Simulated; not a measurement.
## Simulated STM of 2H-WOS, 2 layers, AA

Wanted: filled- and empty-state images of 2H-WOS, 2 layers, AA.

Program: an electronic-structure code. Level of theory: plane-wave DFT, r2SCAN-D4, built-in PAW, in the first sound run; inputs show where later runs differ. Results are calculated unless marked as measured.

## (1) Starting point

The cell holds 6 atoms: 2 S, 2 W and 2 O. Cell: a = 3.053 Å, b = 3.053 Å, c = 48.994 Å, α = 90.0°, β = 90.0°, γ = 120.0°. Vacuum lies along c.

## (2) Relaxing the slab

The starting cell is a guess, so the in-plane lattice and the atoms are relaxed first, with the slab cut off from its images along the normal.

Contents of input.yaml:

```yaml
crystal:
  lattice:
    - [3.052956, 0.0, 0.0]
    - [-1.526478, 2.6439374526, 0.0]
    - [0.0, 0.0, 48.9944077149]
  atoms:
    - { symbol: S, position: [0.3333333333, 0.6666666667, 0.4082098536] }
    - { symbol: W, position: [0.0, 0.0, 0.4451970072] }
    - { symbol: O, position: [0.3333333333, 0.6666666667, 0.4698945233] }
    - { symbol: S, position: [0.3333333333, 0.6666666667, 0.5301054767] }
    - { symbol: W, position: [0.0, 0.0, 0.5670926303] }
    - { symbol: O, position: [0.3333333333, 0.6666666667, 0.5917901464] }
  periodic: [true, true, false]
kpoints:
  mp_grid: { grid: [10, 10, 1] }
hamiltonian:
  xc: r2scan
  dispersion: d4
scf:
  occupations: { method: fermi_dirac, width: 0.05 }
  convergence: { dr2_threshold: 1.0e-09 }
relax:
  f_tol: 0.015
  max_steps: 90
  cell: {}
output:
  write_potential: true
  write_density: true
  volumetric_format: npy
```

Command:

```
$ dft run input.yaml --threads 2 --pin off --max-ram 3072MiB --backend cpu --events-out ev --progress --plain --runs-dir out
```

Numbers of over 12 decimals in the logs are rounded to 6 here.

What it wrote:

```text
Warning: relax.cell: scf.convergence.dr2_threshold = 1e-9 eV is looser than the 1.6630286787e-10 eV advised for a relaxation that steers and ends on the stress (1e-10 eV for each atom of the cell: 6, times the square of relax.cell.stress_2d_tol = 0.05 N/m over 19.0 Å (the atoms' height at the walk's start and 5 Å past either face), 2.632e-2 GPa, over a crystal's default 0.05). What an SCF threshold leaves in a stress goes as its square root, and in the free energy as the threshold itself, and one threshold admits the most on a small cell: [figures from the program's tests cut] Set scf.convergence.dr2_threshold to 1.6630286787e-10 eV or tighter. [rest of the remark cut]
Engine: dft, aarch64-unknown-linux-gnu
Pseudopotentials: kind: paw
Pseudopotential: S, paw, valence charge 6, recommended cutoff 500 eV (meta_gga), S.paw
Pseudopotential: W, paw, valence charge 14, recommended cutoff 500 eV (meta_gga), W.paw
Pseudopotential: O, paw, valence charge 6, recommended cutoff 500 eV (meta_gga), O.paw
Functional definition: r2SCAN
  parameter k0 = 0.174
  parameter k1 = 0.065
  parameter a1 = 4.9479
  exchange = r2scan_x(k0 = k0, k1 = k1, a1 = a1)
  correlation = r2scan_c
Crystal: 6 atoms, lattice volume = 395.474 Å³
Basis set: ecut = 500 eV, 10187 PW (Γ), exchange–correlation on 96×96×1440 points (64 copies of the dense FFT grid, shifted against one another)
Bands: 32, of which v1, the nominal top of the filled ones, is band 26 counted from 1 (25 counted from 0)
Symmetry: 6 space group operations
Space group: P3m1 (ITA 156), of the structure as read, at distance tolerance 7.3e-5 Å
k-points: 14 of 100 (time reversal used)
Non-local potential: S, projectors of the file, l = 0: 2, l = 1: 2, l = 2: 2
Non-local potential: W, projectors of the file, l = 0: 3, l = 1: 2, l = 2: 2, l = 3: 1
Non-local potential: O, projectors of the file, l = 0: 2, l = 1: 2, l = 2: 1
PAW form: soft (Blöchl's): semilocal exchange-correlation on the pseudo side does not see the compensation charge
PAW frozen core: S, regenerated for the run's functional (the file was generated under x = pbe(κ = 0.804, μ = 0.219515), c = pbe(β = 0.066725))
PAW frozen core: W, regenerated for the run's functional (the file was generated under x = pbe(κ = 0.804, μ = 0.219515), c = pbe(β = 0.066725))
PAW frozen core: O, regenerated for the run's functional (the file was generated under x = pbe(κ = 0.804, μ = 0.219515), c = pbe(β = 0.066725))
PAW one-centre angular grid: S, 302 points (default); XC on 160 Gauss nodes
PAW one-centre angular grid: W, 590 points (default); XC on 160 Gauss nodes
PAW one-centre angular grid: O, 302 points (default); XC on 160 Gauss nodes
Initial density: superposition of atomic densities (neutral atoms: chi_scale 0, normalization atom), corrected by the library's trained network
Initial wavefunctions: pseudopotential atomic-orbital guess
Functional: x = r2scan, c = r2scan; τ floored in thin density (d = 2e-4 eV/Å³)
SCF iter   1: F=—  HF=-23745.751968 eV  |F-HF|=—  |Δ(HF+E_count)|=         —  Δρ=5.53e-3  dr2=7.91e-1  dr2_τ=2.13e-1  ethr=1.77e-3  ⟨swp⟩=13.3  Hψ=3246  notcnv=0
preconditioner: auto → Resta (q_TF=auto, 1.946 Å⁻¹)  ε∞=2.4  [insulator: Δε(μ)=1.010 eV  Ē_g=9.493 eV  σ=0.050 eV  W_gap=1.00  n_scr=30 (ndim 8)  ℏωp=11.2 eV  f_vac=0.749  D(μ)=0.00/eV (n_scr^D=0)  ε∞_Penn≈2.4  vacuum switching on, ρ_ref=6.5e-3 e/Å³]
SCF iter   2: F=—  HF=-23745.990321 eV  |F-HF|=—  |Δ(HF+E_count)|=   2.38e-1  Δρ=1.02e-2  dr2=4.94e0  dr2_τ=5.21e-2  ethr=1.52e-3  ⟨swp⟩=4.6  Hψ=961  notcnv=0  defer=7  recentre
preconditioner: auto → LDOS  [metal: Δε(μ)=0.108 eV  Ē_g=9.252 eV  σ=0.050 eV  W_gap=0.43  n_scr=30 (ndim 8)  ℏωp=11.2 eV  f_vac=0.749  D(μ)=2.32/eV (n_scr^D=16)  β→1.0]
SCF iter   3: F=—  HF=-23745.858214 eV  |F-HF|=—  |Δ(HF+E_count)|=   1.32e-1  Δρ=4.02e-3  dr2=4.91e-1  dr2_τ=2.02e-3  ethr=1.52e-3  ⟨swp⟩=3.6  Hψ=837  notcnv=0  defer=1
SCF iter   4: F=—  HF=-23745.817849 eV  |F-HF|=—  |Δ(HF+E_count)|=   4.04e-2  Δρ=2.82e-3  dr2=2.13e-1  dr2_τ=2.93e-3  ethr=9.45e-4  ⟨swp⟩=2.8  Hψ=725  notcnv=0  defer=5
SCF iter   5: F=—  HF=-23745.799300 eV  |F-HF|=—  |Δ(HF+E_count)|=   1.85e-2  Δρ=1.51e-3  dr2=6.01e-2  dr2_τ=1.84e-3  ethr=4.10e-4  ⟨swp⟩=4.6  Hψ=1195  notcnv=0  defer=3
SCF iter   6: F=—  HF=-23745.795878 eV  |F-HF|=—  |Δ(HF+E_count)|=   3.42e-3  Δρ=8.14e-4  dr2=4.76e-3  dr2_τ=9.62e-5  ethr=1.16e-4  ⟨swp⟩=2.9  Hψ=763  notcnv=0  defer=4
SCF iter   7: F=—  HF=-23745.796554 eV  |F-HF|=—  |Δ(HF+E_count)|=   6.76e-4  Δρ=4.26e-4  dr2=1.02e-2  dr2_τ=7.10e-5  ethr=9.15e-6  ⟨swp⟩=3.1  Hψ=993  notcnv=0  defer=4
SCF iter   8: F=—  HF=-23745.796033 eV  |F-HF|=—  |Δ(HF+E_count)|=   5.21e-4  Δρ=3.18e-4  dr2=8.59e-3  dr2_τ=5.34e-5  ethr=9.15e-6  ⟨swp⟩=2.6  Hψ=730  notcnv=0  defer=4
SCF iter   9: F=—  HF=-23745.795717 eV  |F-HF|=—  |Δ(HF+E_count)|=   3.16e-4  Δρ=1.51e-4  dr2=1.72e-3  dr2_τ=3.09e-6  ethr=9.15e-6  ⟨swp⟩=1.5  Hψ=502  notcnv=0  defer=4
SCF iter  10: F=—  HF=-23745.795635 eV  |F-HF|=—  |Δ(HF+E_count)|=   8.15e-5  Δρ=5.51e-5  dr2=1.26e-4  dr2_τ=8.32e-7  ethr=3.30e-6  ⟨swp⟩=2.0  Hψ=641  notcnv=0  defer=4
SCF iter  11: F=—  HF=-23745.795637 eV  |F-HF|=—  |Δ(HF+E_count)|=   1.89e-6  Δρ=3.40e-5  dr2=2.11e-5  dr2_τ=4.12e-7  ethr=2.42e-7  ⟨swp⟩=3.1  Hψ=791  notcnv=0  defer=4
SCF iter  12: F=—  HF=-23745.795638 eV  |F-HF|=—  |Δ(HF+E_count)|=   1.33e-6  Δρ=1.67e-5  dr2=2.71e-6  dr2_τ=1.79e-7  ethr=4.07e-8  ⟨swp⟩=2.7  Hψ=819  notcnv=0  defer=4
SCF iter  13: F=—  HF=-23745.795507 eV  |F-HF|=—  |Δ(HF+E_count)|=   1.32e-4  Δρ=9.03e-6  dr2=4.65e-7  dr2_τ=2.50e-8  ethr=5.20e-9  ⟨swp⟩=2.8  Hψ=766  notcnv=0  defer=4
SCF iter  14: F=—  HF=-23745.795507 eV  |F-HF|=—  |Δ(HF+E_count)|=   4.69e-8  Δρ=2.95e-6  dr2=1.70e-7  dr2_τ=3.00e-9  ethr=8.94e-10  ⟨swp⟩=3.2  Hψ=898  notcnv=0  defer=4
SCF iter  15: F=—  HF=-23745.795507 eV  |F-HF|=—  |Δ(HF+E_count)|=   8.06e-9  Δρ=1.16e-6  dr2=3.26e-8  dr2_τ=9.92e-10  ethr=3.26e-10  ⟨swp⟩=3.1  Hψ=757  notcnv=0  defer=4
SCF iter  16: F=—  HF=-23745.795507 eV  |F-HF|=—  |Δ(HF+E_count)|=   2.56e-9  Δρ=4.98e-7  dr2=3.99e-9  dr2_τ=8.12e-11  ethr=6.26e-11  ⟨swp⟩=2.9  Hψ=752  notcnv=0  defer=4
SCF iter  17: F=-23745.795507 eV  HF=-23745.795507 eV  |F-HF|=1.10e-9  |Δ(HF+E_count)|=  7.75e-10  Δρ=2.16e-7  dr2=1.51e-10  dr2_τ=2.19e-11  ethr=1.92e-12  ⟨swp⟩=11.9  Hψ=4492  notcnv=0
SCF 1 converged in 17 iterations: F = -23745.795507 eV  dr2 = 1.51e-10
  greatest PAW one-centre occupation: 0.999 electrons in one spin orbital (limit 2), on the W atom at site 4 (counted from 0), in its partial waves of l = 0
[...]
SCF iter  10: F=—  HF=-23746.890720 eV  |F-HF|=—  |Δ(HF+E_count)|=   1.46e-6  Δρ=9.94e-6  dr2=4.42e-7  dr2_τ=3.19e-8  ethr=1.92e-8  ⟨swp⟩=3.0  Hψ=874  notcnv=0  defer=5
SCF iter  11: F=—  HF=-23746.890590 eV  |F-HF|=—  |Δ(HF+E_count)|=   1.30e-4  Δρ=4.45e-6  dr2=1.06e-7  dr2_τ=1.18e-8  ethr=8.50e-10  ⟨swp⟩=3.6  Hψ=1060  notcnv=0  defer=6
SCF iter  12: F=—  HF=-23746.890590 eV  |F-HF|=—  |Δ(HF+E_count)|=   7.19e-9  Δρ=9.93e-7  dr2=6.70e-9  dr2_τ=4.22e-10  ethr=2.04e-10  ⟨swp⟩=3.6  Hψ=1033  notcnv=0  defer=5
SCF iter  13: F=-23746.890590 eV  HF=-23746.890590 eV  |F-HF|=1.69e-9  |Δ(HF+E_count)|=   2.41e-9  Δρ=2.91e-7  dr2=3.32e-10  dr2_τ=4.14e-11  ethr=1.92e-12  ⟨swp⟩=13.1  Hψ=4991  notcnv=0
SCF 3 converged in 13 iterations: F = -23746.890590 eV  dr2 = 3.32e-10
relax step   3: F+E_penalty+E_count = -23746.89058987 eV  Δ(F+E_penalty+E_count) = -7.661e-2 eV  max|allowed force component| = 3.271e-1 eV/Å  Δτ_max = 0.1944 Å  P = +1.454 N/m  Ω = 374.592 Å³  energy of the carried Pulay correction = +2.091e-3 eV  fix = [c, alpha, beta]  reactions: c +0.000 N/m  (13 SCF iters, accepted)
[...]
relax step   4: F+E_penalty+E_count = -23746.90582828 eV  Δ(F+E_penalty+E_count) = -1.524e-2 eV  max|allowed force component| = 6.526e-2 eV/Å  Δτ_max = 0.0808 Å  P = -0.320 N/m  Ω = 378.723 Å³  energy of the carried Pulay correction = +1.669e-3 eV  fix = [c, alpha, beta]  reactions: c -0.000 N/m  (14 SCF iters, accepted)
[...]
relax step   5: F+E_penalty+E_count = -23746.90603853 eV  Δ(F+E_penalty+E_count) = -2.102e-4 eV  max|allowed force component| = 1.141e-2 eV/Å  Δτ_max = 0.0106 Å  P = +0.122 N/m  Ω = 378.217 Å³  energy of the carried Pulay correction = +1.720e-3 eV  fix = [c, alpha, beta]  reactions: c +0.000 N/m  (10 SCF iters, accepted)
[...]
relax step   6: F+E_penalty+E_count = -23746.90605053 eV  Δ(F+E_penalty+E_count) = -1.200e-5 eV  max|allowed force component| = 1.175e-3 eV/Å  Δτ_max = 0.0027 Å  P = +0.017 N/m  Ω = 378.330 Å³  energy of the carried Pulay correction = +1.709e-3 eV  fix = [c, alpha, beta]  reactions: c +0.000 N/m  (9 SCF iters, accepted)
Initial wavefunctions: pseudopotential atomic-orbital guess (no wavefunctions were taken with the density)
iter 1 solved again at ethr=2.77e-7 eV; its pass at ethr=3.10e-3 eV (dr2=1.44e-4 eV) is discarded
SCF iter   1: F=—  HF=-23746.904408 eV  |F-HF|=—  |Δ(HF+E_count)|=         —  Δρ=6.42e-5  dr2=1.57e-6  dr2_τ=1.43e-5  ethr=2.77e-7  ⟨swp⟩=7.3  Hψ=6110  notcnv=0
preconditioner: auto → LDOS  [insulator: Δε(μ)=0.269 eV  Ē_g=10.258 eV  σ=0.050 eV  W_gap=0.83  n_scr=30 (ndim 8)  ℏωp=11.5 eV  f_vac=0.751  D(μ)=0.12/eV (n_scr^D=2)  ε∞_Penn≈2.2  β→1.0]
SCF iter   2: F=—  HF=-23746.904284 eV  |F-HF|=—  |Δ(HF+E_count)|=   1.24e-4  Δρ=5.15e-6  dr2=7.94e-8  dr2_τ=9.28e-9  ethr=3.02e-9  ⟨swp⟩=4.5  Hψ=1318  notcnv=0
SCF iter   3: F=—  HF=-23746.904284 eV  |F-HF|=—  |Δ(HF+E_count)|=   5.04e-8  Δρ=6.56e-6  dr2=4.28e-7  dr2_τ=1.74e-8  ethr=1.53e-10  ⟨swp⟩=4.9  Hψ=1354  notcnv=0
SCF iter   4: F=—  HF=-23746.904284 eV  |F-HF|=—  |Δ(HF+E_count)|=   5.24e-8  Δρ=2.17e-6  dr2=9.21e-8  dr2_τ=2.44e-9  ethr=1.53e-10  ⟨swp⟩=4.3  Hψ=1070  notcnv=0
SCF iter   5: F=—  HF=-23746.904284 eV  |F-HF|=—  |Δ(HF+E_count)|=   1.02e-8  Δρ=6.00e-7  dr2=2.30e-9  dr2_τ=2.48e-10  ethr=1.53e-10  ⟨swp⟩=2.6  Hψ=628  notcnv=0
SCF iter   6: F=-23746.904284 eV  HF=-23746.904284 eV  |F-HF|=2.11e-10  |Δ(HF+E_count)|=  4.66e-10  Δρ=2.01e-7  dr2=1.36e-10  dr2_τ=3.82e-11  ethr=1.92e-12  ⟨swp⟩=20.1  Hψ=4950  notcnv=0
SCF 7 converged in 6 iterations: F = -23746.904284 eV  dr2 = 1.36e-10
relax step   7: F+E_penalty+E_count = -23746.90428352 eV  Δ(F+E_penalty+E_count) = +1.767e-3 eV  max|allowed force component| = 1.205e-3 eV/Å  Δτ_max = 0.0000 Å  P = +0.021 N/m  Ω = 378.330 Å³  fix = [c, alpha, beta]  reactions: c +0.000 N/m  stress off target by 2.08e-2 N/m on what of the cell is left free  SCF on the basis re-selected at this cell (its energy is not comparable with the rows above)  (6 SCF iters)
basis re-selected at this cell: Δ(F+E_penalty+E_count) = +1.767e-3 eV, ΔP = +0.004 N/m vs the last step (what re-selecting the basis moved, of the pressure what is left beyond the Pulay correction that the steps carried, after the strain that the cell walked since its last selection, with what the two solves' SCF thresholds leave and, on support functions, any second-order correction that the steps lacked; it is no m [...]
WARN: The output density's exchange-correlation potential varies sharply where the density is thin. Do not read a vacuum level from v_tot or v_xc, or from such a field of the output density. On a cell that repeats whose density bears no net charge and no dipole along the vacuum's axis use v_es (v_loc + v_h of the components); under efield.dipole_correction with no amplitude use v_es + v_field, which holds any externa [...]
SCF converged after 6 iterations
Free energy (F): -23746.904284 eV
Harris-Foulkes:  -23746.904284 eV  (|F-HF|=2.11e-10)
Internal energy: -23746.903006 eV  (E = F + TS)
E sigma→0 (E₀):  -23746.903645 eV
Entropy (-TS):   -0.001278 eV (-0.213 meV/atom)
Fermi energy:    -4.914498 eV
--- Per-component energies (eV) ---
  E_band       = -1359.730219
  E_kinetic    = 1471.829422
  E_local      = -274080.977575  (includes V_loc(G=0)·N_el)
  E_nonlocal   = 152.283053
  E_hartree    = 136159.397116
  E_xc         = -829.577533
  E_vxc        = -922.028030  (∫ρ·V_xc dr)
  E_paw        = -18724.177705  (= ΣΔE_a)
  E_vpaw       = -349.187477  (= ΣTr[D̂ρ^β])
  E_aug_tail   = 0.001956  (compensation charges beyond the density's cutoff)
  E_vtau       = 49.554882  (kinetic-family band-sum trace: ∫τ·v_τ [+ j·A + Jᵃ·Aᵃ] dr)
  E_ewald      = 132106.374661
  E_disp       = -0.597089  (pairwise vdW)
  E_core_change = -1.459313  (= ΣΔE_core)
  E_smearing   = -0.001278  (= −TS)
  E_closure    = -0.000000  (closes the sum)
  Σ components = -23746.904284   (vs F -23746.904284, Δ=0.00e0)
--- Forces (eV/Å), atoms counted from 1 ---
  atom   1  S      0.00000000    -0.00000000    -0.00034421
  atom   2  W     -0.00000000     0.00000000    -0.00118613
  atom   3  O      0.00000000     0.00000000     0.00012976
  atom   4  S      0.00000000    -0.00000000     0.00005912
  atom   5  W      0.00000000     0.00000000     0.00024187
  atom   6  O      0.00000000     0.00000000     0.00121461
  max |Σ_I F_I| component: 1.15e-4 eV/Å
--- 2D stress c σ (N/m, compression-positive) ---
        0.020787       0.000000       0.000000
        0.000000       0.020787       0.000000
        0.000000       0.000000       0.000000
  P = ½ c Tr σ = 0.0208 N/m
--- Band table (eV; the first three rows and the last of 14) ---
  k-point 0: bands = [... 22 lower, -7.4009, -7.4009, -6.5414, -5.0022, -3.9612, -3.9612, -3.4071, -3.4071, ... 2 higher]
  k-point 1: bands = [... 22 lower, -7.7359, -7.5572, -6.7426, -5.2231, -4.1016, -3.9782, -3.6203, -3.1679, ... 2 higher]
  k-point 2: bands = [... 22 lower, -8.0395, -7.7861, -7.4084, -5.8976, -4.3405, -4.0407, -3.5359, -2.7644, ... 2 higher]
  k-point 13: bands = [... 22 lower, -9.5801, -8.3530, -7.6409, -6.1132, -4.7329, -3.2048, -3.1776, -2.2370, ... 2 higher]
  the weakly bound empty levels are not read free of the cell's end (no_gap_told)
--- Relaxed structure (6 steps of the walk, 6 accepted, 1 SCFs on fresh bases) ---
  F+E_penalty+E_count = -23746.90428352 eV   max|allowed force component| = 1.205e-3 eV/Å   (the final SCF, on the basis selected at the relaxed cell)
  cell:  # Å, volume = 378.3303 Å³
    - [2.986049, 0, 0]
    - [-1.493025, 2.585995, 0]
    - [0, 0, 48.9944077149]
  atoms:
    - { symbol: S, position: [0.333333, 0.666667, 0.409611] }
    - { symbol: W, position: [-8.353050348341096e-19, -3.867804422491717e-17, 0.442761] }
    - { symbol: O, position: [0.333333, 0.666667, 0.466333] }
    - { symbol: S, position: [0.333333, 0.666667, 0.534570] }
    - { symbol: W, position: [2.1584550603457039e-19, -3.6575743143179796e-17, 0.567722] }
    - { symbol: O, position: [0.333333, 0.666667, 0.591292] }
```

Wall time 5.9 min (2 threads of Arm Neoverse N1, shared host); peak memory 1.5 GiB; 12 min of CPU time.

Relaxation path:

```
step  energy less that of the first step (eV)  largest force component (eV/Å)  volume (Å³)
   1                                   0.0000                          3.7024       395.47
   2                                  -1.0185                          1.2596       387.30
   3                                  -1.0951                          0.3271       374.59
   4                                  -1.1103                          0.0653       378.72
   5                                  -1.1105                          0.0114       378.22
   6                                  -1.1105                          0.0012       378.33
  7*                                  -1.1088                          0.0012       378.33
```

Relaxation steps marked * repeat the geometry before them on a plane-wave basis chosen anew for their cell, so energy and pressure can jump there.

The run keeps the 6 symmetry operations that it works with, so distortions that break them were not tested.

```
cell as run  before  after  change
      a (Å)   3.053  2.986  -2.2 %
      b (Å)   3.053  2.986  -2.2 %
```

The atoms that moved most (Å, along periodic axes as changes of fractional coordinates times the final cell, across vacuum about the mean position):

```
atom     dx     dy      dz  length
  S4  0.000  0.000   0.219   0.219
  O3  0.000  0.000  -0.174   0.174
  W2  0.000  0.000  -0.119   0.119
  S1  0.000  0.000   0.069   0.069
  W5  0.000  0.000   0.031   0.031
  O6  0.000  0.000  -0.024   0.024
```

Final coordinates:

```xyz
6
Lattice="2.9860 0.0000 0.0000 -1.4930 2.5860 0.0000 0.0000 0.0000 48.9944" Properties=species:S:1:pos:R:3
S     0.0000    1.7240   20.0687
W     0.0000    0.0000   21.6928
O     0.0000    1.7240   22.8477
S     0.0000    1.7240   26.1909
W     0.0000    0.0000   27.8152
O     0.0000    1.7240   28.9700
```

Numbers from this step:

```
energy at zero smearing : -23746.9036 eV
```

The lattice constant a goes from 3.053 to 2.986 Å.

(Continued in part 2 of 3.)

[Logs are printed without paths, hosts, clocks, repeated set-up lines and the standing remarks that a program may print on its own settings, such as how far it seeks lower states.]

[Hosts, paths, dates, database ids (printed as entryN), source tags and the programs' standing remarks are cut or masked in the printed files.]
